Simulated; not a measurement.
Computed results, one entry a study.

**5-layer 1T-CaBr2 (AA) in a perpendicular field**

The cell holds 15 atoms: 10 Br and 5 Ca. Cell: a = 4.213 Å, b = 4.213 Å, c = 46.154 Å, α = 90.0°, β = 90.0°, γ = 120.0°. Regions: layer 1: 1T-CaBr2, 3 atoms (2 Br and 1 Ca); layer 2: 1T-CaBr2, 3 atoms (2 Br and 1 Ca); layer 3: 1T-CaBr2, 3 atoms (2 Br and 1 Ca); layer 4: 1T-CaBr2, 3 atoms (2 Br and 1 Ca); layer 5: 1T-CaBr2, 3 atoms (2 Br and 1 Ca). Vacuum lies along c.

```yaml
method: plane-wave DFT, PBE-D3(BJ), built-in PAW (and 1 further level or step)
program: unnamed code
settings_of_one_run: cutoff 420 eV, 12×12×1 k-mesh, Fermi-Dirac occupations, smearing width 0.02585 eV, 5 layers, stack 5-layer 1T-CaBr2 (AA), PAW set soft 2
cost: 6 runs, 14 min in all on 4 threads of Arm Neoverse V1, shared host (the runs of this entry)
notes: The program’s warnings: xc potential rough in thin density. Semilocal functionals give gaps that are too small, and excitons are not included. Spin-orbit coupling is left out.
gap_without_field: 4.50 eV
ionisation_energy_upper_face: 7.25 eV
electron_affinity_upper_face: 2.75 eV
equivalent_conductor_thickness_atoms_held: 21.0 Å
```

The induced dipole equals that of a perfect conductor 20.95 Å thick, while the outer atoms lie 28.15 Å apart; an out-of-plane ε follows only once a thickness t is chosen, by 1 − 1/ε = 20.95 Å / t. The gap goes from 4.50 eV to 2.43 eV at 0.3 V/Å. In a field the lowest empty level of a wide-gap layer can be a state in the vacuum, whose place depends on the cell.

[Logs are printed without paths, hosts, clocks, repeated set-up lines and the standing remarks that a program may print on its own settings, such as how far it seeks lower states.]

[Hosts, paths, dates, database ids (printed as entryN), source tags and the programs' standing remarks are cut or masked in the printed files.]

[Maps of the electrostatic potential energy from the program leave out the sawtooth potential of an applied field or a dipole correction, so their vacuum need not be flat; planar profiles and work functions include it.]
